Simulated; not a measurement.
# Germanene monolayer in a perpendicular field, part 2 of 2

Wanted: the out-of-plane response of the germanene monolayer. A positive field points along +c.

Plane-wave DFT, PBE-D3(BJ), built-in PAW (set soft_1); PAW set soft_1.

So far. Step 2 (Relaxation): The lattice constant a goes from 4.060 to 4.021 Å.

## 3. Atoms held, field 0

A sawtooth potential applies the field, turning back in the middle of the vacuum. With the dipole correction the typed value is the field outside the slab. The induced dipole is small, so the SCF threshold is tight.

The cell differs from the one that the last finished run ended in (c 32.390 → 18.686 Å).

Input file input.yaml:

```yaml
crystal:
  lattice:
    - [4.0213476815, 0.0, 0.0]
    - [-2.0106738408, 3.4825892496, 0.0]
    - [0.0, 0.0, 18.6859063181]
  atoms:
    - { symbol: Ge, position: [0.6666666667, 0.3333333333, 0.4816464263] }
    - { symbol: Ge, position: [0.3333333333, 0.6666666667, 0.5183535737] }
kpoints:
  mp_grid: { grid: [12, 12, 1] }
  band_path:
    path: [[0, 0, 0], [0.5, 0, 0], [0.33333333, 0.33333333, 0], [0, 0, 0]]
    npoints: 16
hamiltonian:
  xc: pbe
  dispersion: d3bj
  pseudopotentials: { kind: paw, paw: { folder: soft_1 } }
scf:
  occupations: { method: fermi_dirac, width: 0.02585 }
  convergence: { dr2_threshold: 1.0e-10 }
efield:
  axis: 3
  dipole_correction: true
  ramp_position: 0.97
  ramp_width: 0.06
  amplitude: 0
output:
  dos: { projected: true, e_range: [-6, 5] }
  write_potential: true
  write_density: true
  volumetric_format: npy
  elf: true
```

Command:

```bash
$ dft run input.yaml --threads 2 --pin off --max-ram 3072MiB --backend cpu --events-out ev --progress --plain --runs-dir out
```

Numbers of over 12 decimals in the logs are rounded to 6 here.

What it wrote:

```text
[...]
Crystal: 2 atoms, lattice volume = 261.691 Å³
Basis set: ecut = 420 eV, 5127 PW (Γ)
Bands: 18, of which v1, the nominal top of the filled ones, is band 14 counted from 1 (13 counted from 0)
Symmetry: 6 space group operations
k-points: 19 of 144 (time reversal used)
[...]
SCF iter   1: F=—  HF=-8589.464864 eV  |F-HF|=—  |Δ(HF+E_count)|=         —  Δρ=1.34e-2  dr2=5.42e-1  ethr=1.92e-3  p=0.000 e·Å  D=7.26e-15 V/Å  ΔV_dip=-0.00 eV  dr2_dipole=2.18e-12  V_vac-E_F(+/−)=5.55/5.55 eV  ⟨swp⟩=1.0  Hψ=2416  notcnv=0
efield: sawtooth ramp at fractional position 0.9700 (set: `efield.ramp_position`, or a place that a band, a saddle search or an elastic batch's reference lends), width 0.0600; the density the first Hamiltonian is built on has a dipole p = 0.000 e·Å; the dipole correction subtracts the counter field D = 7.26e-15 V/Å, which shifts the + side's vacuum level by -0.00 eV against the − side's; the planar-averaged density in the ramp window peaks in size at 1.0e-6 e/Å³
[...]
SCF iter   2: F=—  HF=-8589.337005 eV  |F-HF|=—  |Δ(HF+E_count)|=   1.28e-1  Δρ=3.44e-3  dr2=3.51e-2  ethr=1.92e-3  p=0.000 e·Å  D=1.98e-5 V/Å  ΔV_dip=-0.00 eV  dr2_dipole=9.82e-9  V_vac-E_F(+/−)=4.42/4.42 eV  ⟨swp⟩=4.0  Hψ=824  notcnv=0
[...]
SCF iter   9: F=-8589.331074 eV  HF=-8589.331074 eV  |F-HF|=7.28e-12  |Δ(HF+E_count)|=   1.28e-9  Δρ=5.79e-8  dr2=1.49e-11  ethr=1.00e-12  p=0.000 e·Å  D=1.95e-7 V/Å  ΔV_dip=-0.00 eV  dr2_dipole=8.47e-13  V_vac-E_F(+/−)=4.47/4.47 eV  ⟨swp⟩=5.1  Hψ=1015  notcnv=0
SCF 1 converged in 9 iterations: F = -8589.331074 eV  dr2 = 1.49e-11
[...]
NSCF: frozen V_eff on 49 k-points
efield: sawtooth ramp at fractional position 0.9700 (kept from the solve that this one continues, or follows in the run), width 0.0600; the density the first Hamiltonian is built on has a dipole p = 0.000 e·Å; the dipole correction subtracts the counter field D = 1.95e-7 V/Å, which shifts the + side's vacuum level by -0.00 eV against the − side's; the planar-averaged density in the ramp window peaks in size at 1.0e-6 e/Å³
[...]
SCF converged after 9 iterations
Free energy (F): -8589.331074 eV
[...]
Internal energy: -8589.330079 eV  (E = F + TS)
E sigma→0 (E₀):  -8589.330576 eV
Entropy (-TS):   -0.000995 eV (-0.498 meV/atom)
Fermi energy:    -2.266859 eV
Dipole field:    D = -0.000001 V/Å  (p = -0.000001 e·Å, saw-weighted, corrected)
Work function:   Φ+ = 4.4652 eV   Φ− = 4.4652 eV
Levels:          The Fermi level and band energies are counted from a zero that moves with the ramp; work functions are not
[...]
--- Band table (eV; the first three rows and the last of 19) ---
  k-point 0: bands = [... 10 lower, -13.5733, -5.7998, -2.7010, -2.7010, -1.6646, 0.0346, 1.6453, 1.6453]
  k-point 1: bands = [... 10 lower, -13.4966, -5.8501, -3.5689, -2.8618, -0.8033, 0.0714, 1.5479, 1.9377]
  k-point 2: bands = [... 10 lower, -13.2683, -6.2323, -4.3496, -3.2310, -0.2201, 0.1405, 1.8213, 2.3446]
  k-point 18: bands = [... 10 lower, -10.5020, -10.5020, -6.0085, -2.2669, -2.2669, 2.1435, 4.0703, 4.0703]
```

It took 9 s on 2 threads of Arm Neoverse V1, shared host; peak memory 0.44 GiB.

Numbers from this step:

```yaml
energy_at_zero_smearing: -8589.3306 eV
work_function_upper_face: 4.465 eV
dipole_along_the_normal: -1.28e-6 e·Å
```

Running mean over a fixed 2.5 Å (it still follows the layers) of the planar mean; the ramp of the sawtooth is left out. The electron's electrostatic potential energy less the Fermi level by z:

z (Å), electron's electrostatic potential energy less the Fermi level (eV) and a bar from the least value:
```
     2.84       4.47 ##############################
     3.29       4.47 ##############################
     3.74       4.47 ##############################
     4.19       4.46 ##############################
     4.63       4.46 ##############################
     5.08       4.46 ##############################
     5.53       4.45 ##############################
     5.98       4.42 ##############################
     6.43       4.31 #############################
     6.88       3.96 ############################
     7.32       2.96 #########################
     7.77       1.27 ##################
     8.22      -0.90 ###########
     8.67      -2.77 ####
     9.12      -3.85 
     9.57      -3.85 
    10.02      -2.77 ####
    10.46      -0.90 ###########
    10.91       1.27 ##################
    11.36       2.96 #########################
    11.81       3.96 ############################
    12.26       4.31 #############################
    12.71       4.42 ##############################
    13.15       4.45 ##############################
    13.60       4.46 ##############################
    14.05       4.46 ##############################
    14.50       4.46 ##############################
    14.95       4.47 ##############################
    15.40       4.47 ##############################
    15.85       4.47 ##############################
```

The density of states has structure finer than the step of the table below, so its rows give means over 0.25 eV, whole bins alone (the curve runs from -6 to 1.99 eV). Peaks (eV: height): -3.570: 1.91, -2.110: 5.80, -1.530: 2.11, 0.750: 3.15.

Table of density of states by energy, zero at the Fermi level; means over each step:

```
energy (eV)  density of states (states/eV a cell)
      -5.75                                 0.377
      -5.50                                 0.349
      -5.25                                 0.316
      -5.00                                 0.301
      -4.75                                 0.289
      -4.50                                 0.286
      -4.25                                 0.280
      -4.00                                 0.284
      -3.75                                 0.520
      -3.50                                 0.780
      -3.25                                 0.554
      -3.00                                 0.613
      -2.75                                 0.652
      -2.50                                 0.756
      -2.25                                  1.57
      -2.00                                  2.67
      -1.75                                  1.52
      -1.50                                  1.97
      -1.25                                  1.79
      -1.00                                  1.56
      -0.75                                  1.01
      -0.50                                 0.587
      -0.25                                 0.151
       0.00                                0.0407
       0.25                                 0.168
       0.50                                 0.555
       0.75                                  1.57
       1.00                                  1.02
       1.25                                 0.922
       1.50                                 0.881
       1.75                                  1.16
```

Projected DOS per atom over height of the atomic layer and energy from the Fermi level. Layers: Ge Ge from below.

Ten even steps from '0' (0.03 states/eV) to '9' (1.13 states/eV), each cell a mean:
```
55
33
44
55
11
00
11
44
77
88
66
99
33
22
22
22
11
11
11
11
11
11
```
Columns: height of the atomic layer (Å) from 9 to 9.69; rows upwards: energy from the Fermi level (eV) from -5.96 to 1.96.

The electronic bands at the labelled points (eV, zero at the Fermi level):

```
  point  band 12  band 13  band 14  band 15  band 16  band 17  band 18
      Γ    -3.53    -0.43    -0.43     0.60     2.30     3.91     3.91
halfway    -4.91    -2.13    -1.37     1.80     2.40     4.45     5.01
      M    -7.40    -1.99    -1.17     0.69     1.68     5.46     6.35
halfway    -7.55    -3.09    -0.73     0.58     3.40     5.00     6.15
      K    -8.24    -3.74     0.00     0.00     4.41     6.34     6.34
halfway    -5.32    -2.10    -1.93     2.09     3.42     3.88     5.09
      Γ    -3.53    -0.43    -0.43     0.60     2.30     3.91     3.91
```

The electronic bands as a text plot (rows in eV, shown from -8.0 to 3.9 only):

```
    3.7 |******                     *              **************
    3.2 |                         **                  *
    2.7 |        **              *                     ***
    2.2 |****************      **                   *************
    1.7 |   ***    ***   ******                  ***        *
    1.2 |  *          ****                     **            **
    0.7 |**               ************      ***                **
    0.2 |                             ******
   -0.3 |***                         **** ***                  **
   -0.8 | ******               ******        ***          ******
   -1.3 |   *   *****    ******                 ***    ***   **
   -1.8 |    ***    ***********                    ****   ***
   -2.3 |       ****           **                  *******
   -2.8 |                        **             ***
   -3.3 |                          ***       ***
   -3.8 |*******                      *******             *******
   -4.3 |       ***                                    ***
   -4.8 |          *                                  *
   -5.3 |           *                               **
   -5.8 |            *                             *
   -6.3 |             ***                        **
   -6.8 |                *                     **
   -7.3 |                 ********           **
   -7.8 |                         *****   ***
         Γ                   M           K                      Γ
```

Electrostatic potential energy in the ca plane at fractional y = 0.333, with atoms of Ge within 0.2 Å of it. With pseudopotentials it is smooth inside the atoms' cores, unlike the true potential.

Ten even steps from '0' (-20 eV) to '9' (2 eV), each cell a mean:
```
99999999999999999997545789999999999999999999
99999999999999999984000489999999999999999999
99999999999999999971000279999999999999999999
99999999999999999972000279999999999999999999
99999999999999999985102689999999999999999999
99999999999999999998766789999999999999999999
99999999999999999999887789999999999999999999
99999999999999999999887789999999999999999999
99999999999999999999877789999999999999999999
```
Columns run along c (18.7 Å; values clipped at the 3rd and 97th percentile), rows up along a (4.0 Å). Atoms in or near the plane, at fractional coordinates: Ge at (0.48, 0.67).

Valence density in the ca plane at fractional y = 0.333, with atoms of Ge within 0.2 Å of it. It is the smooth field of the valence electrons, not physical close to the nuclei.

Values in e/Å³, 5 rows by 16 columns, each cell a mean:
```
 0  0  0  0  0  0  0  1  0  0  0  0  0  0  0  0
 0  0  0  0  0  0  0 14  2  0  0  0  0  0  0  0
 0  0  0  0  0  0  0  1  0  0  0  0  0  0  0  0
 0  0  0  0  0  0  0  0  0  0  0  0  0  0  0  0
 0  0  0  0  0  0  0  0  0  0  0  0  0  0  0  0
```
Columns run along c (18.7 Å), rows up along a (4.0 Å). Atoms in or near the plane, at fractional coordinates: Ge at (0.48, 0.67).

ELF in the ca plane at fractional y = 0.333, with atoms of Ge within 0.2 Å of it. It is the smooth field of the valence electrons, not physical close to the nuclei.

Values, 5 rows by 16 columns, each cell a mean:
```
0.00 0.00 0.00 0.00 0.00 0.07 0.48 0.52 0.49 0.23 0.03 0.00 0.00 0.00 0.00 0.00
0.00 0.00 0.00 0.00 0.00 0.14 0.60 0.36 0.30 0.18 0.02 0.00 0.00 0.00 0.00 0.00
0.00 0.00 0.00 0.00 0.00 0.08 0.51 0.49 0.47 0.22 0.03 0.00 0.00 0.00 0.00 0.00
0.00 0.00 0.00 0.00 0.00 0.01 0.17 0.43 0.53 0.35 0.04 0.00 0.00 0.00 0.00 0.00
0.00 0.00 0.00 0.00 0.00 0.01 0.14 0.40 0.52 0.36 0.04 0.00 0.00 0.00 0.00 0.00
```
Columns run along c (18.7 Å), rows up along a (4.0 Å). Atoms in or near the plane, at fractional coordinates: Ge at (0.48, 0.67).

The work function of the upper face is 4.47 eV.

## 4. Single point, field 0.1 V/Å

Edit input.yaml of step 3 so:

```diff
@@ -23,7 +23,6 @@
   dipole_correction: true
-  ramp_position: 0.97
-  ramp_width: 0.06
-  amplitude: 0
+  ramp_position: 0.9411
+  ramp_width: 0.1177
+  amplitude: 0.1
 output:
-  dos: { projected: true, e_range: [-6, 5] }
   write_potential: true
@@ -31,2 +30 @@
   volumetric_format: npy
-  elf: true
```

What it wrote:

```text
[...]
Crystal: 2 atoms, lattice volume = 261.691 Å³
Basis set: ecut = 420 eV, 5127 PW (Γ)
Bands: 18, of which v1, the nominal top of the filled ones, is band 14 counted from 1 (13 counted from 0)
Symmetry: 6 space group operations
k-points: 19 of 144 (time reversal used)
[...]
--- Band table (eV; the first three rows and the last of 19) ---
  k-point 0: bands = [... 10 lower, -13.5739, -5.8005, -2.7016, -2.7016, -1.6654, 0.0289, 1.6446, 1.6446]
  k-point 1: bands = [... 10 lower, -13.4973, -5.8507, -3.5696, -2.8624, -0.8042, 0.0663, 1.5448, 1.8972]
  k-point 2: bands = [... 10 lower, -13.2690, -6.2330, -4.3503, -3.2317, -0.2211, 0.1370, 1.8017, 2.1661]
  k-point 18: bands = [... 10 lower, -10.5037, -10.5016, -6.0092, -2.2720, -2.2630, 2.1420, 4.0658, 4.0716]
[key lines of the parts left out:]
SCF converged after 9 iterations
Free energy (F): -8589.332403 eV
Fermi energy:    -2.267494 eV
Dipole field:    D = 0.018375 V/Å  (p = 0.026574 e·Å, saw-weighted, corrected)
```

Wall time 9 s (2 threads); peak memory 0.41 GiB; 18 s of CPU time.

The dipole is 0.0266 e·Å.

## 5. Single point, field -0.1 V/Å

Edit input.yaml of step 4 so:

```diff
@@ -25,3 +25,3 @@
   ramp_width: 0.1177
-  amplitude: 0.1
+  amplitude: -0.1
 output:
```

What it wrote:

```text
[...]
Crystal: 2 atoms, lattice volume = 261.691 Å³
Basis set: ecut = 420 eV, 5127 PW (Γ)
Bands: 18, of which v1, the nominal top of the filled ones, is band 14 counted from 1 (13 counted from 0)
Symmetry: 6 space group operations
k-points: 19 of 144 (time reversal used)
[...]
--- Band table (eV; the first three rows and the last of 19) ---
  k-point 0: bands = [... 10 lower, -13.5741, -5.8006, -2.7018, -2.7018, -1.6656, 0.0287, 1.6445, 1.6445]
  k-point 1: bands = [... 10 lower, -13.4974, -5.8509, -3.5697, -2.8626, -0.8043, 0.0661, 1.5447, 1.8972]
  k-point 2: bands = [... 10 lower, -13.2691, -6.2331, -4.3505, -3.2318, -0.2212, 0.1369, 1.8015, 2.1660]
  k-point 18: bands = [... 10 lower, -10.5038, -10.5018, -6.0093, -2.2721, -2.2631, 2.1419, 4.0656, 4.0715]
[key lines of the parts left out:]
SCF converged after 9 iterations
Free energy (F): -8589.332403 eV
Fermi energy:    -2.267646 eV
Dipole field:    D = -0.018375 V/Å  (p = -0.026573 e·Å, saw-weighted, corrected)
```

Elapsed: 9.1 s, on 2 threads; peak memory 0.41 GiB.

The dipole is -0.0266 e·Å.

## 6. Response, atoms held

This step: plane-wave DFT, PBE-D3(BJ), built-in PAW (set soft_1); response to a field along the normal, atoms held; PAW set soft_1.

The dipoles give the slope, and the difference of two potentials shows where the field is screened.

This step gave:

```
equivalent conductor thickness p/(ε₀AE) : 3.433 Å
distance between the outer atoms        : 0.6859 Å
```

Dipole of the cell against applied field:

```
applied field (V/Å)  dipole of the cell (e·Å)
            -0.1000                   -0.0266
             0.0000                   -1.3e-6
             0.1000                    0.0266
```

Local field over the applied field, running mean. From the potentials at -0.1 and 0.1 V/Å; running mean over 2.5 Å. The local field over applied field by z:

z (Å), local field over applied field and a bar:
```
     4.04      0.999 ##############################
     4.34      0.998 ##############################
     4.78      0.995 ##############################
     5.08      0.991 ##############################
     5.53      0.978 #############################
     5.83      0.961 #############################
     6.28      0.911 ###########################
     6.58      0.854 #########################
     7.03      0.723 #####################
     7.32      0.613 #################
     7.62      0.500 ##############
     8.07      0.345 #########
     8.37      0.252 ######
     8.82      0.131 ##
     9.12      0.078 
     9.57      0.078 
     9.87      0.131 ##
    10.31      0.252 ######
    10.61      0.345 #########
    11.06      0.500 ##############
    11.36      0.613 #################
    11.66      0.723 #####################
    12.11      0.854 #########################
    12.41      0.911 ###########################
    12.86      0.961 #############################
    13.15      0.978 #############################
    13.60      0.991 ##############################
    13.90      0.995 ##############################
    14.35      0.998 ##############################
    14.65      0.999 ##############################
```

Electrons, planar mean, per unit field. Table of induced electron density by z:

z (Å), induced electron density (e/Å³ per V/Å) and a bar from the least value:
```
     4.04    0.00000 ###############
     4.34    0.00001 ###############
     4.78    0.00002 ###############
     5.08    0.00004 ###############
     5.53    0.00010 ###############
     5.83    0.00019 ################
     6.28    0.00045 #################
     6.58    0.00078 ##################
     7.03    0.00165 #####################
     7.32    0.00253 #########################
     7.62    0.00347 #############################
     8.07    0.00384 ##############################
     8.37    0.00231 ########################
     8.82   -0.00065 ############
     9.12   -0.00060 #############
     9.57    0.00060 #################
     9.87    0.00065 ##################
    10.31   -0.00231 ######
    10.61   -0.00384 
    11.06   -0.00347 #
    11.36   -0.00253 #####
    11.66   -0.00165 #########
    12.11   -0.00078 ############
    12.41   -0.00045 #############
    12.86   -0.00019 ##############
    13.15   -0.00010 ###############
    13.60   -0.00004 ###############
    13.90   -0.00002 ###############
    14.35   -0.00001 ###############
    14.65    0.00000 ###############
```

By hand: between -0.1 and 0.1 V/Å the dipole changes by 0.05315 e·Å, a slope of 0.2657 e·Å²/V. A perfect conductor of thickness t has p = ε₀AEt, so t = 180.95 × 0.2657 / 14.005 = 3.43 Å (e/ε₀ = 180.95 V·Å, A in Å²).

The induced dipole is that of a conductor 3.43 Å thick.

## 7. Outcome

```
gap without field                          : none
work function, upper face                  : 4.47 eV
equivalent conductor thickness, atoms held : 3.43 Å
```

What this shows: The induced dipole equals that of a perfect conductor 3.43 Å thick, while the outer atoms lie 0.69 Å apart. There is no gap over 0.03 eV, with or without the field. Spin-orbit coupling is left out.

[Logs are printed without paths, hosts, clocks, repeated set-up lines and the standing remarks that a program may print on its own settings, such as how far it seeks lower states.]

[Hosts, paths, dates, database ids (printed as entryN), source tags and the programs' standing remarks are cut or masked in the printed files.]

[Maps of the electrostatic potential energy from the program leave out the sawtooth potential of an applied field or a dipole correction, so their vacuum need not be flat; planar profiles and work functions include it.]
